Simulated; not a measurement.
**N2 on Zr(0001), fcc start, 2x2 cell: work function, bands and core levels**

What would XPS and UPS show for N2 on Zr(0001), fcc start, 2x2 cell?

Calculated with an electronic-structure code; DFT, PBE, plane-wave PAW, default files, scalar-relativistic.

Most raw output is cut from this account.

## (1) Starting point

The cell holds 4 atoms: 4 Zr. Its edges and angles: a = 3.230 Å, b = 3.230 Å, c = 22.755 Å, α = 90.0°, β = 90.0°, γ = 60.0°. It derives from Zr. Vacuum lies along c.

## (2) The clean face

The clean face is the reference for what the added atoms change.

The input, input.yaml:

```yaml
crystal:
  lattice:
    - [3.23, 0.0, 0.0]
    - [1.615, 2.7972620542, 0.0]
    - [0.0, 0.0, 22.755]
  atoms:
    - { symbol: Zr, position: [0.0, 0.0, 0.670402109] }
    - { symbol: Zr, position: [0.666666667, 0.666666667, 0.556800703] }
    - { symbol: Zr, position: [0.0, 0.0, 0.443199297] }
    - { symbol: Zr, position: [0.666666667, 0.666666667, 0.329597891] }
kpoints:
  mp_grid: { grid: [18, 18, 1] }
scf:
  occupations: { method: fermi_dirac, width: 0.05 }
  n_extra_bands: 12
hamiltonian:
  xc: pbe
  pseudopotentials: { kind: paw }
output:
  forces: true
  write_potential: true
  volumetric_format: []
  dos:
    projected: true
    de: 0.05
    e_range: [-30, 12]
    method: { smearing: { sigma: 0.1, scheme: gaussian } }
efield:
  axis: 3
  dipole_correction: true
relax:
  f_tol: 0.03
  max_steps: 50
  constraints: [{ sites: [2, 3] }]
```

On the command line:

```console
dft run input.yaml --threads 8 --pin off --max-ram 20480MiB --backend cpu --events-out ev --progress --plain --runs-dir out
```

Run time: 13 s. Hardware: 8 threads of Arm Neoverse V1, shared host; peak memory 0.77 GiB.

Step by step:

| step | energy less that of the first step (eV) | largest force component (eV/Å) |
| --- | --- | --- |
| 1 | 0.0000 | 0.6210 |
| 2 | -0.0241 | 0.5316 |
| 3 | -0.0446 | 0.0689 |
| 4 | -0.0452 | 0.0247 |

The run keeps the 6 symmetry operations that it works with, so distortions that break them were not tested.

The atoms that moved most (Å):

| atom | dx | dy | dz | length |
| --- | --- | --- | --- | --- |
| Zr2 | 0.000 | 0.000 | 0.090 | 0.090 |
| Zr1 | 0.000 | 0.000 | -0.063 | 0.063 |

This step gave:

```
free energy                                    : -16733.4937 eV
energy at zero smearing                        : -16733.4638 eV
smearing term TS                               : 0.05965 eV
Fermi energy                                   : 4.186 eV
symmetry operations                            : 6
zero of energy                                 : Fermi level
share of occupied states in no projected shell : 0.0069 of the occupied states in the window
DOS at the Fermi level                         : 7.377 states/eV/cell
work function, upper face                      : 4.159 eV
work function, lower face                      : 4.181 eV
```

The planar mean, electrostatic potential oscillates, so the rows of the table below give means over windows of 1 Å about each position, cut where the curve ends. Its maxima inside the range that stand out by 2 % of the span (Å: eV): 8.8: -0.0689, 11.4: 0.223, 13.9: -1.02. Its minima: 7.5: -18.1, 10.1: -17.9, 12.8: -17.8, 15.2: -18.1.

From the Fermi level. The planar mean, electrostatic potential by z; means over each step:

z (Å), planar mean, electrostatic potential (eV) and a bar from the least value:
```
        0        4.2 ##############################
        1        4.2 ##############################
        2        4.2 ##############################
        3        4.2 ##############################
        4        4.1 ##############################
        5        3.9 #############################
        6        1.6 ##########################
        7      -10.9 #######
        8      -10.5 #######
        9       -2.3 ####################
       10      -15.2 
       11       -4.0 #################
       12       -6.2 ##############
       13      -14.0 ##
       14       -2.7 ###################
       15      -14.7 #
       16       -5.7 ###############
       17        2.8 ############################
       18        4.0 ##############################
       19        4.1 ##############################
       20        4.2 ##############################
       21        4.2 ##############################
       22        4.2 ##############################
```

The spectra weight each projected shell by its atomic cross section (Dirac–Hartree–Slater) and angular factor, for linear light with the analyser at 0° from the polarisation. Broadening, on top of any smearing of the DOS itself: a Gaussian of 0.3 eV and a Lorentzian of 0.1 eV plus 0.08 times the binding energy (full widths), Fermi edge at 20 K. Each atom is damped by exp[−depth/(λ cos θ)], θ = 45° from the normal, λ from the universal curve. Curves are cut 10 eV under the photon energy, above any shell that the free atom's threshold puts out of reach, or at the lower edge of the window: 11.2 eV at 21.2 eV, 29.1 eV at 150 eV, 29.1 eV at 1253.6 eV, 29.1 eV at 1486.7 eV and 29.1 eV at 8047.8 eV. Dipole terms alone, which is rough above 3 keV; no background, satellites or final-state effects.

How the area divides among the shells (%):

| shell | 21.2 eV | 150 eV | 1253.6 eV | 1486.7 eV | 8047.8 eV |
| --- | --- | --- | --- | --- | --- |
| Zr 5s | 0.3 | 3.4 | 1.4 | 1.5 | 4.6 |
| Zr 4p | 0.0 | 66.9 | 86.5 | 88.2 | 93.5 |
| Zr 4d | 99.5 | 29.7 | 11.9 | 10.2 | 1.8 |

Cross sections used, in Mb an electron:

| shell | 21.2 eV | 150 eV | 1253.6 eV | 1486.7 eV | 8047.8 eV |
| --- | --- | --- | --- | --- | --- |
| Zr 5s | 0.033 | 0.0092 | 3.0e-4 | 2.2e-4 | 7.7e-6 |
| Zr 4p | - | 0.056 | 0.0033 | 0.0024 | 3.5e-5 |
| Zr 4d | 5.5 | 0.047 | 9.3e-4 | 5.6e-4 | 1.5e-6 |

At the Fermi level the DOS is 7.38 states/eV a cell, and on the broadened curves Zr 4d holds 86 % of the total there.

## (3) Relaxing the atoms

System of this step: Zr8N. The cell holds 18 atoms: 2 N and 16 Zr. Cell: a = 6.460 Å, b = 6.460 Å, c = 25.025 Å, α = 90.0°, β = 90.0°, γ = 60.0°. It derives from Zr. How the cell was made: adsorbate; added: N2; site: fcc; coverage 0.25 monolayer; cell: 2x2; on one face. Regions: ad, 2 atoms (2 N); L1, 4 atoms (4 Zr); L2, 4 atoms (4 Zr); L3, 4 atoms (4 Zr); rest, 4 atoms (4 Zr). Vacuum lies along c.

Levels and vacuum steps follow bond lengths, so the atoms are relaxed first. 8 atoms are held to stand for the bulk. A dipole correction cancels the field between unlike faces.

The input, input.yaml:

```yaml
crystal:
  lattice:
    - [6.46, 0.0, 0.0]
    - [3.23, 5.5945241084, 0.0]
    - [0.0, 0.0, 25.025]
  atoms:
    - { symbol: "N", position: [0.166905295, 0.166666667, 0.7002997] }
    - { symbol: "N", position: [0.167857162, 0.166666667, 0.655544456] }
    - { symbol: Zr, position: [0.0, 0.0, 0.60959041] }
    - { symbol: Zr, position: [0.5, 0.0, 0.60959041] }
    - { symbol: Zr, position: [0.0, 0.5, 0.60959041] }
    - { symbol: Zr, position: [0.5, 0.5, 0.60959041] }
    - { symbol: Zr, position: [0.833333333, 0.333333333, 0.506293706] }
    - { symbol: Zr, position: [0.333333333, 0.333333333, 0.506293706] }
    - { symbol: Zr, position: [0.833333333, 0.833333333, 0.506293706] }
    - { symbol: Zr, position: [0.333333333, 0.833333333, 0.506293706] }
    - { symbol: Zr, position: [0.0, 0.0, 0.402997003] }
    - { symbol: Zr, position: [0.5, 0.0, 0.402997003] }
    - { symbol: Zr, position: [0.0, 0.5, 0.402997003] }
    - { symbol: Zr, position: [0.5, 0.5, 0.402997003] }
    - { symbol: Zr, position: [0.833333333, 0.333333333, 0.2997003] }
    - { symbol: Zr, position: [0.333333333, 0.333333333, 0.2997003] }
    - { symbol: Zr, position: [0.833333333, 0.833333333, 0.2997003] }
    - { symbol: Zr, position: [0.333333333, 0.833333333, 0.2997003] }
kpoints:
  mp_grid: { grid: [6, 6, 1] }
scf:
  occupations: { method: fermi_dirac, width: 0.05 }
  n_extra_bands: 14
hamiltonian:
  xc: pbe
  pseudopotentials: { kind: paw }
output:
  forces: true
  write_potential: true
  volumetric_format: []
efield:
  axis: 3
  dipole_correction: true
relax:
  f_tol: 0.03
  max_steps: 45
  constraints: [{ sites: [10, 11, 12, 13, 14, 15, 16, 17] }]
```

It took 12 min on 8 threads; peak memory 4.3 GiB; 1.5 h of CPU time.

Relaxation path:

| step | energy less that of the first step (eV) | largest force component (eV/Å) |
| --- | --- | --- |
| 1 | 0.0000 | 8.1978 |
| 2 | -0.4206 | 0.8397 |
| 3 | -0.6405 | 0.4821 |
| 4 | -0.6895 | 1.6490 |
| 5 | -0.7247 | 3.1592 |
| 6 | -0.9777 | 2.9158 |
| 7 | -1.3893 | 2.2880 |
| 8 | -1.8879 | 1.8679 |
| 9 | -2.3057 | 1.1028 |
| 10 | -2.5757 | 0.6310 |
| 11 | -2.7262 | 0.6657 |
| 12 | -2.8649 | 0.5621 |
| 13 | -3.0689 | 0.4333 |
| 14 | -3.3012 | 0.5693 |
| 15 | -3.2915 | 1.5765 |
| 16 | -3.4077 | 0.2741 |
| 17 | -3.4513 | 0.1469 |
| 18 | -3.4616 | 0.1067 |
| 19 | -3.4518 | 0.1680 |
| 20 | -3.4650 | 0.0312 |
| 21 | -3.4652 | 0.0190 |

Relaxation steps 15, 19 were tried and not accepted.

The atoms that moved most (Å):

| atom | dx | dy | dz | length |
| --- | --- | --- | --- | --- |
| N1 | -1.429 | 0.824 | -1.070 | 1.966 |
| Zr4 | -0.224 | 0.128 | 0.189 | 0.320 |
| Zr6 | 0.176 | -0.102 | 0.223 | 0.302 |
| N2 | -0.254 | 0.141 | -0.004 | 0.291 |
| Zr10 | 0.037 | -0.081 | 0.128 | 0.156 |
| Zr8 | 0.087 | 0.007 | 0.128 | 0.155 |
| Zr3 | -0.078 | -0.024 | -0.104 | 0.132 |
| Zr5 | -0.018 | 0.078 | -0.104 | 0.131 |

Numbers from this step:

| Property | Result |
| --- | --- |
| free energy | -67705.1343 eV |
| energy at zero smearing | -67705.0344 eV |
| smearing term TS | 0.2000 eV |
| Fermi energy | 3.598 eV |
| symmetry operations | 1 |
| work function, upper face | 4.167 eV |
| work function, lower face | 4.222 eV |

The relaxation ends 193 meV an atom lower, with a largest force component of 0.019 eV/Å on the free atoms. Between step 2 and this run (18 atoms) the value for the work function, upper face moves from 4.16 eV to 4.17 eV.

## (4) Layer-resolved bands, DOS and potential

This is the main run. States are solved along the surface zone's path and weighed by where they lie along the normal, since photoemission sees the top layers. The cell holds 4 small cells, so the bands are unfolded.

The input, input.yaml:

```yaml
crystal:
  lattice:
    - [6.46, 0.0, 0.0]
    - [3.23, 5.5945241084, 0.0]
    - [0.0, 0.0, 25.025]
  atoms:
    - { symbol: "N", position: [-0.1278757928, 0.3138758711, 0.6575346347] }
    - { symbol: "N", position: [0.1159196534, 0.1919467932, 0.6553771642] }
    - { symbol: Zr, position: [-0.0099209676, -0.0042473693, 0.6054263317] }
    - { symbol: Zr, position: [0.4538356891, 0.0229448014, 0.6171566238] }
    - { symbol: Zr, position: [-0.0097676581, 0.5140065657, 0.6054538555] }
    - { symbol: Zr, position: [0.5363827121, 0.4817548098, 0.6184872444] }
    - { symbol: Zr, position: [0.8434008832, 0.3281696557, 0.506134502] }
    - { symbol: Zr, position: [0.3462496472, 0.3345218558, 0.5114165344] }
    - { symbol: Zr, position: [0.8257282986, 0.8369905489, 0.5054451702] }
    - { symbol: Zr, position: [0.3462159838, 0.8188946899, 0.5114121131] }
    - { symbol: Zr, position: [0.0, 0.0, 0.402997003] }
    - { symbol: Zr, position: [0.5, 0.0, 0.402997003] }
    - { symbol: Zr, position: [0.0, 0.5, 0.402997003] }
    - { symbol: Zr, position: [0.5, 0.5, 0.402997003] }
    - { symbol: Zr, position: [0.833333333, 0.333333333, 0.2997003] }
    - { symbol: Zr, position: [0.333333333, 0.333333333, 0.2997003] }
    - { symbol: Zr, position: [0.833333333, 0.833333333, 0.2997003] }
    - { symbol: Zr, position: [0.333333333, 0.833333333, 0.2997003] }
kpoints:
  mp_grid: { grid: [6, 6, 1] }
scf:
  occupations: { method: fermi_dirac, width: 0.05 }
  n_extra_bands: 24
hamiltonian:
  xc: pbe
  pseudopotentials: { kind: paw }
output:
  forces: true
  write_potential: true
  volumetric_format: []
  dos:
    projected:
      site_lists:
        adsorbate: [0, 1]
        layer_1: [2, 3, 4, 5]
        layer_2: [6, 7, 8, 9]
        layer_3: [10, 11, 12, 13]
        other_layers: [14, 15, 16, 17]
    de: 0.05
    e_range: [-30, 12]
    method: { smearing: { sigma: 0.15, scheme: gaussian } }
  eigenstates:
    kpoints:
      - [0.33333333, -0.33333333, 0.0]
      - [0.25, -0.375, 0.0]
      - [0.16666667, -0.41666667, 0.0]
      - [0.08333333, -0.45833333, 0.0]
      - [0.0, 0.5, 0.0]
      - [-0.08333333, 0.45833333, 0.0]
      # [... 29 more points ...]
      - [0.25, 0.5, 0.0]
      - [0.29166667, -0.41666667, 0.0]
    e_range: [-8.0, 4.0]
    unfold:
      supercell_matrix: [[2, 0, 0], [0, 2, 0], [0, 0, 1]]
      layers:
        axis: 3
        edges: [0.13986, 0.4301, 0.4302, 0.557481, 0.578671, 0.817374]
efield:
  axis: 3
  dipole_correction: true
```

It took 2.7 min on 8 threads; peak memory 6.7 GiB.

Numbers from this step:

```yaml
fermi_energy: 3.597 eV
share_of_occupied_states_in_no_projected_shell: 0.0072 of the occupied states in the window
dos_at_the_fermi_level: 24.56 states/eV/cell
work_function_upper_face: 4.166 eV
work_function_lower_face: 4.221 eV
```

A(k,E), total over k along the path and E. Zero: Fermi level.

Ten even steps from '0' (0.0 eV⁻¹) to '9' (10.1 eV⁻¹), each cell a mean:
```
011222224555555553222333321100
001122122468997532234443333100
123222233356665433332111222322
654332223443223432222221233346
233322234321112333211000012332
443444442100000013322111112344
554344310000000001122222223355
344222210000000000112222222333
112332121000000012222111123311
000022112210001121112344442100
000001110121112200112222100000
000000101001111011110000000000
000000010110000100100000000000
000000001001111001000000000000
000000000100000110000000000000
000000000011111000000000000000
000000000000000000000000000000
000000000000000000000000000000
000000000000000000000000000000
000000000000000000000000000000
000000000000000000000000000000
000000000000000000000000000000
```
Columns: k along the path (Å⁻¹) from 0 to 3.07; rows upwards: E (eV) from -7.7 to 1.61.

A(k,E), top over k along the path and E. Zero: Fermi level.

Ten even steps from '0' (0.01 eV⁻¹) to '9' (1.77 eV⁻¹), each cell a mean:
```
122233224677777656433333333221
222222233468997764344444444322
444322233566566543333333333454
543333334443333433333333333444
334444444310001234432110122333
223454432110000112222221122222
432223321111111111122333333334
223332221111001111222222222222
332233333111111123321111112223
221212223443223443333322234322
111111121234444321112233321111
000000001001110001000000000000
000000000000000000000000000000
000000000000000000000000000000
000000000000000000000000000000
000000000000000000000000000000
000000000000000000000000000000
222222222222222222222211222222
322222333333333333333333333223
222222233333333333222211112222
000000000001111000000000000000
000000000000000000000000000000
```
Columns: k along the path (Å⁻¹) from 0 to 3.07; rows upwards: E (eV) from -7.7 to 1.61.

A(k,E), middle over k along the path and E. Zero: Fermi level.

Ten even steps from '_' (0.00 eV⁻¹) to '@' (2.56 eV⁻¹), each cell a mean:
```
__..::::::::::::==**************++==------==------::......__
____....::::::----==**%%@@@@##==------==**++++====::::..____
....::::::----------++********==----::::......::::::........
==----====----::--====--::::--==--::..............--==----==
::--==::::::::--==--::......::------::....________..::====::
++++==------====--..__________..::====----::::::::::--==++++
%%##++======--..__________________..::::::::::::::----==##@@
==++++==--::::::__________________..::::::::::::::::--==++==
..::--++==::::::::..____________..::::::::::....::--++==::..
______..::::..__..::..______..::....__..--==++++**++--..____
__________::....____..::::::....____..::--------::..________
____________::__..______..______......::____________________
______________::__....______........::______________________
______________..::__..::::::..__..::________________________
__________________::..________::..__________________________
____________________::::::::::..____________________________
____________________________________________________________
____________________________________________________________
____________________________________________________________
____________________________________________________________
____________________________________________________________
____________________________________________________________
```
Columns: k along the path (Å⁻¹) from 0 to 3.07; rows upwards: E (eV) from -7.7 to 1.61.

A(k,E), bottom over k along the path and E. Zero: Fermi level.

Values in eV⁻¹, 12 rows by 16 columns, each cell a mean:
```
0.23 0.60 1.16 1.01 1.75 3.07 3.43 3.36 2.63 1.18 1.15 1.93 1.68 1.59 0.67 0.22
2.13 1.89 1.40 1.37 1.66 2.60 2.80 2.80 2.24 1.50 1.61 1.11 0.98 1.41 1.96 2.18
1.76 1.87 1.57 1.55 2.12 1.25 0.99 1.00 1.63 1.89 0.92 0.41 0.35 0.48 1.33 1.74
2.35 1.84 2.08 1.83 0.43 0.10 0.07 0.08 0.17 0.78 1.29 1.16 1.07 1.17 1.63 2.30
0.85 1.39 1.07 0.71 0.56 0.09 0.05 0.05 0.19 0.77 1.03 1.04 0.93 1.35 1.60 0.87
0.06 0.09 0.50 0.68 0.59 0.74 0.29 0.45 0.81 0.60 0.89 1.44 1.66 1.10 0.17 0.06
0.02 0.03 0.05 0.41 0.58 0.53 0.74 0.64 0.55 0.59 0.38 0.08 0.08 0.05 0.03 0.02
0.01 0.01 0.02 0.04 0.48 0.46 0.57 0.53 0.48 0.29 0.03 0.02 0.02 0.02 0.01 0.01
0.01 0.01 0.01 0.01 0.05 0.46 0.62 0.60 0.24 0.02 0.01 0.01 0.01 0.01 0.01 0.01
0.01 0.01 0.01 0.01 0.01 0.03 0.05 0.04 0.02 0.01 0.01 0.01 0.01 0.01 0.01 0.01
0.00 0.00 0.00 0.01 0.01 0.01 0.01 0.01 0.01 0.01 0.01 0.01 0.01 0.00 0.00 0.00
0.00 0.00 0.00 0.00 0.01 0.01 0.01 0.01 0.01 0.00 0.00 0.00 0.00 0.00 0.00 0.00
```
Columns: k along the path (Å⁻¹) from 0 to 3.07; rows upwards: E (eV) from -7.7 to 1.61.

Peaks of A(k,E) at the labelled points: for each region the eleven nearest the zero at most, each over 6 % of that point's highest, less those above the energy where the solved bands run out; weight and spread sum the levels within three half widths or 0.3 eV, so near peaks share levels. Peaks of the spectral function, the first 40 of 109 rows:

| point | weight on | E (eV) | A (1/eV) | weight near the peak | rms spread of levels (eV) |
| --- | --- | --- | --- | --- | --- |
| K | total | -2.72 | 0.676 | 0.362 | 0.103 |
| K | total | -2.52 | 1.159 | 0.362 | 0.103 |
| K | total | -1.98 | 1.781 | 0.829 | 0.12 |
| K | total | -1.62 | 3.604 | 1.37 | 0.157 |
| K | total | -1.28 | 9.048 | 3.532 | 0.116 |
| K | total | -1.02 | 5.248 | 4.744 | 0.221 |
| K | total | -0.74 | 7.058 | 2.916 | 0.143 |
| K | total | 0.14 | 8.781 | 4.172 | 0.124 |
| K | total | 0.98 | 1.068 | 0.414 | 0.176 |
| K | total | 1.26 | 0.726 | 0.266 | 0.162 |
| K | top | -1.98 | 0.986 | 0.33 | 0.105 |
| K | top | -1.28 | 1.013 | 0.422 | 0.125 |
| K | top | -1.02 | 0.669 | 0.45 | 0.19 |
| K | top | -0.76 | 0.598 | 0.313 | 0.16 |
| K | top | -0.18 | 0.71 | 0.386 | 0.141 |
| K | top | 0.02 | 1.1 | 0.444 | 0.132 |
| K | top | 0.14 | 0.859 | 0.649 | 0.176 |
| K | top | 0.42 | 1.314 | 0.585 | 0.14 |
| K | top | 0.98 | 0.645 | 0.299 | 0.172 |
| K | top | 1.26 | 0.379 | 0.179 | 0.162 |
| K | middle | -1.62 | 1.281 | 0.5 | 0.155 |
| K | middle | -1.28 | 3.374 | 1.412 | 0.126 |
| K | middle | -1 | 2.406 | 1.701 | 0.199 |
| K | middle | -0.74 | 1.878 | 1.166 | 0.166 |
| K | middle | -0.64 | 1.952 | 0.737 | 0.099 |
| K | middle | -0.3 | 0.607 | 0.12 | 0.096 |
| K | middle | 0.04 | 1.917 | 0.695 | 0.124 |
| K | bottom | -1.62 | 1.857 | 0.57 | 0.117 |
| K | bottom | -1.28 | 4.148 | 1.481 | 0.099 |
| K | bottom | -0.74 | 4.288 | 1.259 | 0.106 |
| K | bottom | 0.14 | 6.564 | 2.721 | 0.099 |
| Γ | total | -6 | 1.527 | 0.547 | 0.128 |
| Γ | total | -5.1 | 3.931 | 0.973 | 0 |
| Γ | total | -4.1 | 3.805 | 0.939 | 0 |
| Γ | total | -3.2 | 3.851 | 0.925 | 0 |
| Γ | total | -2.78 | 3.26 | 0.919 | 0.089 |
| Γ | total | -0.1 | 4.4 | 1.35 | 0.099 |
| Γ | total | 0.12 | 2.551 | 1.586 | 0.172 |
| Γ | total | 0.48 | 6.448 | 2.551 | 0.135 |
| Γ | total | 0.88 | 14.19 | 5.926 | 0.111 |

(Part 1 of 2 ends here.)

[Logs are printed without paths, hosts, clocks, repeated set-up lines and the standing remarks that a program may print on its own settings, such as how far it seeks lower states.]

[Hosts, paths, dates, database ids (printed as entryN), source tags and the programs' standing remarks are cut or masked in the printed files.]

[Maps of the electrostatic potential energy from the program leave out the sawtooth potential of an applied field or a dipole correction, so their vacuum need not be flat; work functions include it.]
